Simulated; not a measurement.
# TlCl (model cell, started as NiAs type): phonons and vibrational spectra, part 2 of 2

Wanted: vibrations and spectra of TlCl (model cell, started as NiAs type); the cell is already relaxed. After the zone centre comes a 3×3×2 q mesh on a 9×9×6 k mesh.

DFT PBEsol, scalar-relativistic, plane waves, PAW; PAW set soft_1.

So far. Step 2 (Modes at Γ): Before it was imposed, the acoustic sum rule was missed by 9.4e-5 eV/Å² and the charge sum rule by 0.0031 e. Small misses are needed for a sound result but don't prove that mesh and cutoff are converged. The lowest optical mode is real, 26.5 cm⁻¹.

The structure was built from a prototype and need not be the compound's stable phase.

**3. Phonons on a q mesh**

Stability and thermal properties need the whole zone. Linear response on a 3×3×2 q mesh gives force constants as far as a supercell of that size would, and the tensors from the zone-centre run are typed in so that the long-range dipole term is interpolated apart.

The input, input.yaml:

```yaml
crystal:
  lattice:
    - [4.3475330596, 0.0, 0.0]
    - [-2.1737665298, 3.7650740734, 0.0]
    - [0.0, 0.0, 7.7244658152]
  atoms:
    - { symbol: Tl, position: [0.0, 0.0, 0.0] }
    - { symbol: Tl, position: [0.0, 0.0, 0.5] }
    - { symbol: Cl, position: [0.3333333333, 0.6666666667, 0.25] }
    - { symbol: Cl, position: [0.6666666667, 0.3333333333, 0.75] }
kpoints:
  mp_grid: { grid: [9, 9, 6] }
hamiltonian:
  xc: pbesol
  pseudopotentials: { kind: paw, paw: { folder: soft_1 }, xc_functional: pbe }
scf:
  occupations: { method: fixed }
output:
  eigenvalues: true
phonons:
  method: dfpt
  qmesh: [3, 3, 2]
  temperatures: { t_max: 1000, t_step: 50 }
  qpath:
    path:
      - [[0.0, 0.0, 0.0], [0.5, 0.0, 0.0], [0.33333333, 0.33333333, 0.0], [0.0, 0.0, 0.0], [0.0, 0.0, 0.5], [0.5, 0.0, 0.5], [0.33333333, 0.33333333, 0.5], [0.0, 0.0, 0.5]]
      - [[0.5, 0.0, 0.5], [0.5, 0.0, 0.0]]
      - [[0.33333333, 0.33333333, 0.5], [0.33333333, 0.33333333, 0.0]]
    npoints: 10
  non_analytic_term:
    high_frequency_dielectric_tensor: [[4.3705, 0.0, 0.0], [0.0, 4.3705, 0.0], [0.0, 0.0, 5.0644]]
    born_effective_charges:
      - { species: Tl, tensor: [[1.7591, 0.0, 0.0], [0.0, 1.7591, 0.0], [0.0, 0.0, 2.1136]] }
      - { species: Tl, tensor: [[1.7591, 0.0, 0.0], [0.0, 1.7591, 0.0], [0.0, 0.0, 2.1136]] }
      - { species: Cl, tensor: [[-1.7591, 0.0, 0.0], [0.0, -1.7591, 0.0], [0.0, 0.0, -2.1136]] }
      - { species: Cl, tensor: [[-1.7591, 0.0, 0.0], [0.0, -1.7591, 0.0], [0.0, 0.0, -2.1136]] }
    source: "zone-centre run at this cell"
```

Run with:

```
$ dft run input.yaml --threads 4 --pin off --max-ram 10240MiB --backend cpu --events-out ev --progress --plain --runs-dir out
```

Numbers of over 12 decimals in the logs are rounded to 6 here.

What it wrote:

```text
Warning: phonons: the dynamical matrix that this run interpolates holds no multipole term above the dipole-dipole one, and a site of this crystal is no centre of inversion, so its interpolated transverse optical and acoustic branches and sound speeds can stay off near Gamma, and the density of states and the thermodynamics with them. What a run solves at a wave vector of phonons.qpoints, Gamma apart, where the deck admits one, is free of this, and under fd what a larger phonons.supercell samples
[...]
Crystal: 4 atoms, lattice volume = 126.440 Å³
Basis set: ecut = 420 eV, 2467 PW (Γ), exchange–correlation on 60×60×108 points (8 copies of the dense FFT grid, shifted against one another)
Bands: 24, of which v1, the nominal top of the filled ones, is band 20 counted from 1 (19 counted from 0)
Symmetry: 24 space group operations
k-points: 48 of 486
[...]
SCF iter   1: F=—  HF=-24721.966195 eV  |F-HF|=—  |Δ(HF+E_count)|=         —  Δρ=4.12e-2  dr2=4.00e0  ethr=3.10e-3  ⟨swp⟩=5.0  Hψ=4647  notcnv=0  defer=73
[...]
SCF iter  11: F=-24720.603719 eV  HF=-24720.603719 eV  |F-HF|=1.82e-11  |Δ(HF+E_count)|=  4.00e-11  Δρ=2.94e-8  dr2=1.45e-12  ethr=1.00e-12  ⟨swp⟩=8.4  Hψ=7054  notcnv=0
SCF 1 converged in 11 iterations: F = -24720.603719 eV  dr2 = 1.45e-12
[...]
NSCF: frozen V_eff on 48 k-points
[...]
DFPT response loops at q = (0, 0, 0) (fractional): preconditioner auto → Resta (q_TF=auto, 2.252 Å⁻¹)  ε∞=5.8 (no band partly filled); β = 1.00, the filter's whole step (`scf.mixing.beta` (0.50) is not read by the response loops at its default; to damp them type it under 1.00, their step now; it binds the ground state too); Broyden in place of MSR1
[...]
SCF converged after 11 iterations
Free energy (F): -24720.603719 eV
[...]
Internal energy: -24720.603719 eV  (E = F + TS)
E sigma→0 (E₀):  -24720.603719 eV
Fermi energy:    4.544131 eV
[...]
--- Band table (eV; the first three rows and the last of 48) ---
  k-point 0: bands = [... 16 lower, 2.3413, 2.5480, 2.5480, 4.5441, 6.3251, 9.8000, 9.8000, 10.6218]
  k-point 1: bands = [... 16 lower, 2.3556, 2.5346, 2.5346, 4.2663, 6.6905, 9.8304, 9.8304, 10.5232]
  k-point 2: bands = [... 16 lower, 2.4976, 2.4976, 2.6341, 3.7272, 7.4892, 9.6031, 9.9250, 9.9250]
  k-point 47: bands = [... 16 lower, 2.3129, 2.3129, 3.2892, 3.2892, 7.2531, 7.2531, 9.4230, 9.4230]
--- Phonons (Γ-DFPT): 4 representative perturbations + reference (Σ response iterations 12) ---
  ASR residual: 7.931e-5 → 0.000e0 eV/Å²; symmetrization residual: 1.802e-5 eV/Å²
  ASR residual per site (eV/Å²): 1.87e-5 1.87e-5 7.93e-5 7.93e-5
[...]
--- Phonons (arbitrary-q DFPT): 6 irreducible q on the 3×3×2 mesh ---
  q = [0.0000, 0.0000, 0.0000] (star 1, of the zone-centre solve; hermiticity 1.58e-5, symmetrization 5.09e-12): -0.00 0.00 0.00 26.53 26.53 70.43 73.12 79.75 79.75 108.62 108.62 160.64
  q = [0.0000, 0.0000, -0.5000] (star 1, 4 solved perturbations in 350 linear systems a pass and spin channel, the states on 140 of 486 k-point pairs; hermiticity 1.62e-6, symmetrization 9.10e-11): 22.82 22.82 22.82 22.82 49.54 49.54 94.77 94.77 94.77 94.77 165.27 165.27
[...]
sum rule: each row above includes the acoustic sum rule's correction from the zone centre's row sums; it moved no ω² by more than (0.78 cm⁻¹)²
  mesh force constants: q→R imaginary residual 1.78e-16; ASR residual 7.931e-5 → 0.000e0 eV/Å²; symmetrization residual 2.498e-16 eV/Å²
  interpolated dispersion: 94 rows × 12 modes
  density of states and harmonic sums: on the 18×18×8 q-mesh, interpolated from the force constants of a 3×3×2 supercell (with the dipole–dipole term of supplied tensors)
  largest difference from the sums on the solved wave vectors: F 4.50e-2 eV, S 5.52e-5 and C_V 1.02e-5 eV/K
  zero-point energy: 0.051160 eV/cell   skipped modes (ω ≤ 0): 14, of them read as no rigid motion or as one in doubt: 11 (4.745e-2 modes/cell left out, lowest -19.56 cm⁻¹)   left out of the sums: 4.05e-3 of the cell's modes: C_V's classical limit lies that fraction below 3 k_B per atom; for a crystal, a wire or a layer, F and S can be off by more, and a phonons.interpolated_qmesh denser along its periods is the remedy for the sampling
```

Run time: 3.8 min. Hardware: 4 threads of Intel Xeon Platinum 8488C (Sapphire Rapids), shared host; peak memory 2.1 GiB; 15 min of CPU time.

Numbers from this step:

* sum-rule residual before enforcement: 7.93e-5 eV/Å²
* lowest frequency on the path: -19.56 cm⁻¹
* highest frequency on the path or at a solved wavevector: 166.4 cm⁻¹
* lowest mode on the q mesh (acoustic modes at Γ apart): 11.83 cm⁻¹

Frequencies (cm⁻¹) solved at each irreducible wavevector; negative means imaginary. Frequencies by wavevector, by row:

```csv
q in reciprocal lattice units,star,mode 1,mode 2,mode 3,mode 4,mode 10,mode 11,mode 12
0 0 0,1,0,0,0,26.5,108.6,108.6,160.6
0 0 -0.5,1,22.8,22.8,22.8,22.8,94.8,165.3,165.3
0 0.3333 0,6,15,22.1,30.3,36.3,110.8,121.3,149.5
0 0.3333 -0.5,6,27.4,27.4,29,29,93.3,132,132
0.3333 0.3333 0,2,11.8,25.5,34.8,34.8,101.8,101.8,140.9
0.3333 0.3333 -0.5,2,27.6,27.6,38.9,38.9,105.4,118.4,118.4
```

Interpolated from a 3×3×2 q mesh, with the LO-TO term (at Γ the limit along the path; where Γ stands inside the path, tables give the limit on arrival). The phonon branches at the labelled points (cm⁻¹):

```csv
point,branch 1,branch 2,branch 3,branch 4,branch 9,branch 10,branch 11,branch 12
Γ,0,0,0,26,109,109,157,161
halfway,10,21,29,35,91,108,128,151
M,-20,14,19,31,69,116,126,151
halfway,-9,23,33,33,83,110,115,146
K,12,26,35,35,94,102,102,141
halfway,16,22,30,36,97,101,117,149
Γ,0,0,0,26,109,109,157,161
halfway,14,14,26,26,105,105,162,166
A,23,23,23,23,95,95,165,165
halfway,22,22,25,25,93,93,146,146
L,30,30,38,38,96,96,108,108
halfway,28,28,39,39,106,106,113,113
H,28,28,39,39,105,105,118,118
halfway,17,17,30,30,97,97,140,140
A,23,23,23,23,95,95,165,165
jump to L,30,30,38,38,96,96,108,108
halfway,25,26,31,33,74,110,118,138
M,-20,14,19,31,69,116,126,151
jump to H,28,28,39,39,105,105,118,118
halfway,30,32,32,37,76,113,113,132
K,12,26,35,35,94,102,102,141
```

Tetrahedra on a 18×18×8 mesh, mean over bins of 2 cm-1. Interpolated from a 3×3×2 q mesh. Phonon density of states against wavenumber; read off at these points:

```csv
wavenumber (cm⁻¹),phonon density of states (1/cm⁻¹/cell)
-19.0,1.0e-5
-13.0,3.5e-4
-9.0,5.9e-4
-3.0,0.00537
1.0,0.00689
7.0,0.0115
11.0,0.0275
17.0,0.0729
21.0,0.167
27.0,0.199
31.0,0.251
33.0,0.253
37.0,0.0854
41.0,0.0362
47.0,0.0692
51.0,0.106
55.0,0.138
57.0,0.0868
61.0,0.0415
67.0,0.0687
71.0,0.0871
77.0,0.101
79.0,0.131
81.0,0.127
87.0,0.0640
91.0,0.100
93.0,0.118
97.0,0.0516
101.0,0.0806
105.0,0.120
107.0,0.0747
111.0,0.0488
117.0,0.0828
121.0,0.0448
127.0,0.0238
131.0,0.0247
137.0,0.0301
141.0,0.0407
147.0,0.0527
151.0,0.0346
157.0,0.0243
161.0,0.0174
167.0,1.9e-4
```

The partial phonon density of states has structure finer than the step of the table below, so its rows give means over 5 cm⁻¹, whole bins alone (the curve runs from -28 to 181 cm⁻¹). Peaks (cm⁻¹: height): Cl 22.1: 0.0225, 80.0: 0.103, 95.8: 0.0871, 105.0: 0.0927, 116.9: 0.0718, 147.2: 0.0495; Tl 31.3: 0.232, 53.7: 0.113.

Phonopy on the run's constants, 15x15x7 mesh, Gaussian sigma 2.0 cm-1. Interpolated from a 3×3×2 q mesh. Partial phonon density of states against wavenumber; means over each step; values in 1/cm⁻¹/cell:

```csv
wavenumber (cm⁻¹),Cl,Tl
-25,6.7e-6,4.6e-6
-20,3.5e-4,2.6e-4
-15,5.6e-4,4.2e-4
-10,7.0e-4,7.8e-4
-5,7.4e-4,0.00251
0,9.1e-4,0.00344
5,0.00151,0.00747
10,0.00472,0.0189
15,0.0105,0.0472
20,0.0193,0.108
25,0.0195,0.160
30,0.0136,0.217
35,0.00920,0.152
40,0.00493,0.0576
45,0.00505,0.0530
50,0.00571,0.0887
55,0.00664,0.101
60,0.00401,0.0503
65,0.0212,0.0288
70,0.0554,0.0304
75,0.0706,0.0198
80,0.101,0.0184
85,0.0832,0.0110
90,0.0817,0.00673
95,0.0834,0.00422
100,0.0714,0.00186
105,0.0866,0.00124
110,0.0621,6.5e-4
115,0.0685,6.1e-4
120,0.0527,4.0e-4
125,0.0264,2.0e-4
130,0.0247,1.8e-4
135,0.0289,2.8e-4
140,0.0343,4.5e-4
145,0.0466,0.00103
150,0.0420,0.00187
155,0.0260,0.00181
160,0.0175,0.00134
165,0.00763,7.6e-4
170,6.1e-4,7.6e-5
175,1.0e-6,0
```

Symmetry leaves 6 wavevectors to solve. The lowest mode among them, the acoustic zeros apart, lies at q = (0.333, 0.333, 0) and is real, 11.8 cm⁻¹. Between them the interpolated path dips to 20i cm⁻¹.

**4. Another isotope, element Cl, natural mass 35.45 amu**

An isotope changes the mass and not the force constants, so no new electronic calculation is needed; the shifts show which modes move this element.

The same force constants with the mass of Cl changed from 35.450 to 36.966 u (phonopy, no LO-TO term). Both lists are sorted by frequency; levels can cross, so a row need not hold one and the same mode. Modes under 3 cm⁻¹ are left out. Isotope shifts, by row, the first 40 of 45 rows:

```csv
q,rank,natural mass (cm⁻¹),changed mass (cm⁻¹)
0 0 0,4,26.53,26.53
0 0 0,5,26.53,26.53
0 0 0,6,70.43,69.19
0 0 0,7,73.12,73.12
0 0 0,8,79.75,78.34
0 0 0,9,79.75,78.34
0 0 0,10,108.6,106.4
0 0 0,11,108.6,106.4
0 0 0,12,160.6,157.3
0 0 -0.5,1,22.82,22.8
0 0 -0.5,2,22.82,22.8
0 0 -0.5,3,22.82,22.8
0 0 -0.5,4,22.82,22.8
0 0 -0.5,5,49.54,49.44
0 0 -0.5,6,49.54,49.44
0 0 -0.5,7,94.77,92.88
0 0 -0.5,8,94.77,92.88
0 0 -0.5,9,94.77,92.88
0 0 -0.5,10,94.77,92.88
0 0 -0.5,11,165.3,162.2
0 0 -0.5,12,165.3,162.2
0 0.3333 0,1,14.98,14.93
0 0.3333 0,2,22.14,22.13
0 0.3333 0,3,30.26,30.26
0 0.3333 0,4,36.33,36.31
0 0.3333 0,5,43.65,43.42
0 0.3333 0,6,55.38,55.26
0 0.3333 0,7,72.39,71.16
0 0.3333 0,8,79.4,78.25
0 0.3333 0,9,84.31,82.66
0 0.3333 0,10,110.8,108.5
0 0.3333 0,11,121.3,118.8
0 0.3333 0,12,149.5,146.6
0 0.3333 -0.5,1,27.38,27.36
0 0.3333 -0.5,2,27.38,27.36
0 0.3333 -0.5,3,29.03,28.93
0 0.3333 -0.5,4,29.03,28.93
0 0.3333 -0.5,5,51.42,51.35
0 0.3333 -0.5,6,51.42,51.35
0 0.3333 -0.5,7,82.12,80.8
```

A mode of this element alone would shift by -2.07 %. The highest zone-centre frequency without the field goes from 160.6 to 157.3 cm⁻¹ (-2.1 %). The product of the frequency ratios over all optical modes at Γ is 0.890; the product rule, (m/m′)^(3k/2) (M′/M)^(3/2) with k = 2 such atoms and M the mass of the cell, gives 0.890.

**5. Isotope substitution, element Tl, natural mass 204.38 amu**

The same for Tl, from 204.38 to 202.97 u.

The same force constants with the mass of Tl changed from 204.380 to 202.972 u (phonopy, no LO-TO term). Both lists are sorted by frequency; levels can cross, so a row need not hold one and the same mode. Modes under 3 cm⁻¹ are left out. Isotope shifts, by row, the first 40 of 45 rows:

```csv
q,rank,natural mass (cm⁻¹),changed mass (cm⁻¹)
0 0 0,4,26.53,26.62
0 0 0,5,26.53,26.62
0 0 0,6,70.43,70.47
0 0 0,7,73.12,73.37
0 0 0,8,79.75,79.79
0 0 0,9,79.75,79.79
0 0 0,10,108.6,108.6
0 0 0,11,108.6,108.6
0 0 0,12,160.6,160.6
0 0 -0.5,1,22.82,22.89
0 0 -0.5,2,22.82,22.89
0 0 -0.5,3,22.82,22.89
0 0 -0.5,4,22.82,22.89
0 0 -0.5,5,49.54,49.69
0 0 -0.5,6,49.54,49.69
0 0 -0.5,7,94.77,94.78
0 0 -0.5,8,94.77,94.78
0 0 -0.5,9,94.77,94.78
0 0 -0.5,10,94.77,94.78
0 0 -0.5,11,165.3,165.3
0 0 -0.5,12,165.3,165.3
0 0.3333 0,1,14.98,15.03
0 0.3333 0,2,22.14,22.22
0 0.3333 0,3,30.26,30.36
0 0.3333 0,4,36.33,36.45
0 0.3333 0,5,43.65,43.76
0 0.3333 0,6,55.38,55.56
0 0.3333 0,7,72.39,72.43
0 0.3333 0,8,79.4,79.48
0 0.3333 0,9,84.31,84.33
0 0.3333 0,10,110.8,110.8
0 0.3333 0,11,121.3,121.3
0 0.3333 0,12,149.5,149.5
0 0.3333 -0.5,1,27.38,27.47
0 0.3333 -0.5,2,27.38,27.47
0 0.3333 -0.5,3,29.03,29.12
0 0.3333 -0.5,4,29.03,29.12
0 0.3333 -0.5,5,51.42,51.59
0 0.3333 -0.5,6,51.42,51.59
0 0.3333 -0.5,7,82.12,82.18
```

A mode of this element alone would shift by +0.35 %. The highest zone-centre frequency without the field goes from 160.6 to 160.6 cm⁻¹ (+0.0 %). The product of the frequency ratios over all optical modes at Γ is 1.012; the product rule, (m/m′)^(3k/2) (M′/M)^(3/2) with k = 2 such atoms and M the mass of the cell, gives 1.012.

**6. What came out**

```yaml
space_group_within_0p01_a: P6_3/mmc
volume_per_atom: 31.6 Å³
gap_on_the_k_mesh: 1.78 eV
highest_optical_mode_at_the_zone_centre_no_lo_to_term: 161 cm⁻¹
top_of_the_zone_centre_spectrum_with_the_field: 166 cm⁻¹
lowest_optical_zone_centre_mode: 26.5 cm⁻¹
mean_high_frequency_dielectric_constant: 4.60
mean_static_dielectric_constant: 20.7
largest_born_charge_third_of_the_trace: 1.88 e
lowest_mode_on_the_q_mesh_acoustic_modes_at_gamma_apart: 11.8 cm⁻¹
highest_frequency_on_the_path_or_at_a_solved_wavevector: 166 cm⁻¹
imaginary_modes_on_the_3x3x2_q_mesh: none
```

What this shows: No mode is imaginary at the 6 irreducible wavevectors solved, but between them the interpolated path dips to 19.6i cm⁻¹, so stability is not settled. Without the field, the optical modes at Γ span 27 to 161 cm⁻¹. The highest mode in this list at Γ, 160.6 cm⁻¹, is mostly motion of Cl (100 % of the kinetic energy). With the macroscopic field of the longitudinal modes the top of the zone-centre spectrum lies at 166 cm⁻¹, against 161 cm⁻¹ without it. Lattice motion raises the mean dielectric constant from 4.602 to 20.69. The strongest infrared line is at 80 cm⁻¹. Averaged over orientations, the strongest Raman line at 532 nm and 300 K is at 109 cm⁻¹. The tensors are the static, non-resonant ones, while 532 nm light (2.33 eV) lies above the computed gap. The interpolated path dips to 20i cm⁻¹ between the solved wavevectors, which may come from the interpolation; a denser q mesh would tell. The program warns that the interpolation holds no quadrupole term, so branches close to Γ can be off in this crystal. Spin-orbit coupling is left out, which can matter for the heavy elements here. The PAW files were made for PBE and serve the other functionals too. The starting cell was built on a prototype and not taken from a measurement, so the phase need not exist. These are harmonic frequencies at zero temperature: anharmonic shifts, linewidths and thermal expansion are left out.

[Logs are printed without paths, hosts, clocks, repeated set-up lines and the standing remarks that a program may print on its own settings, such as how far it seeks lower states.]

[Hosts, paths, dates, database ids (printed as entryN), source tags and the programs' standing remarks are cut or masked in the printed files.]
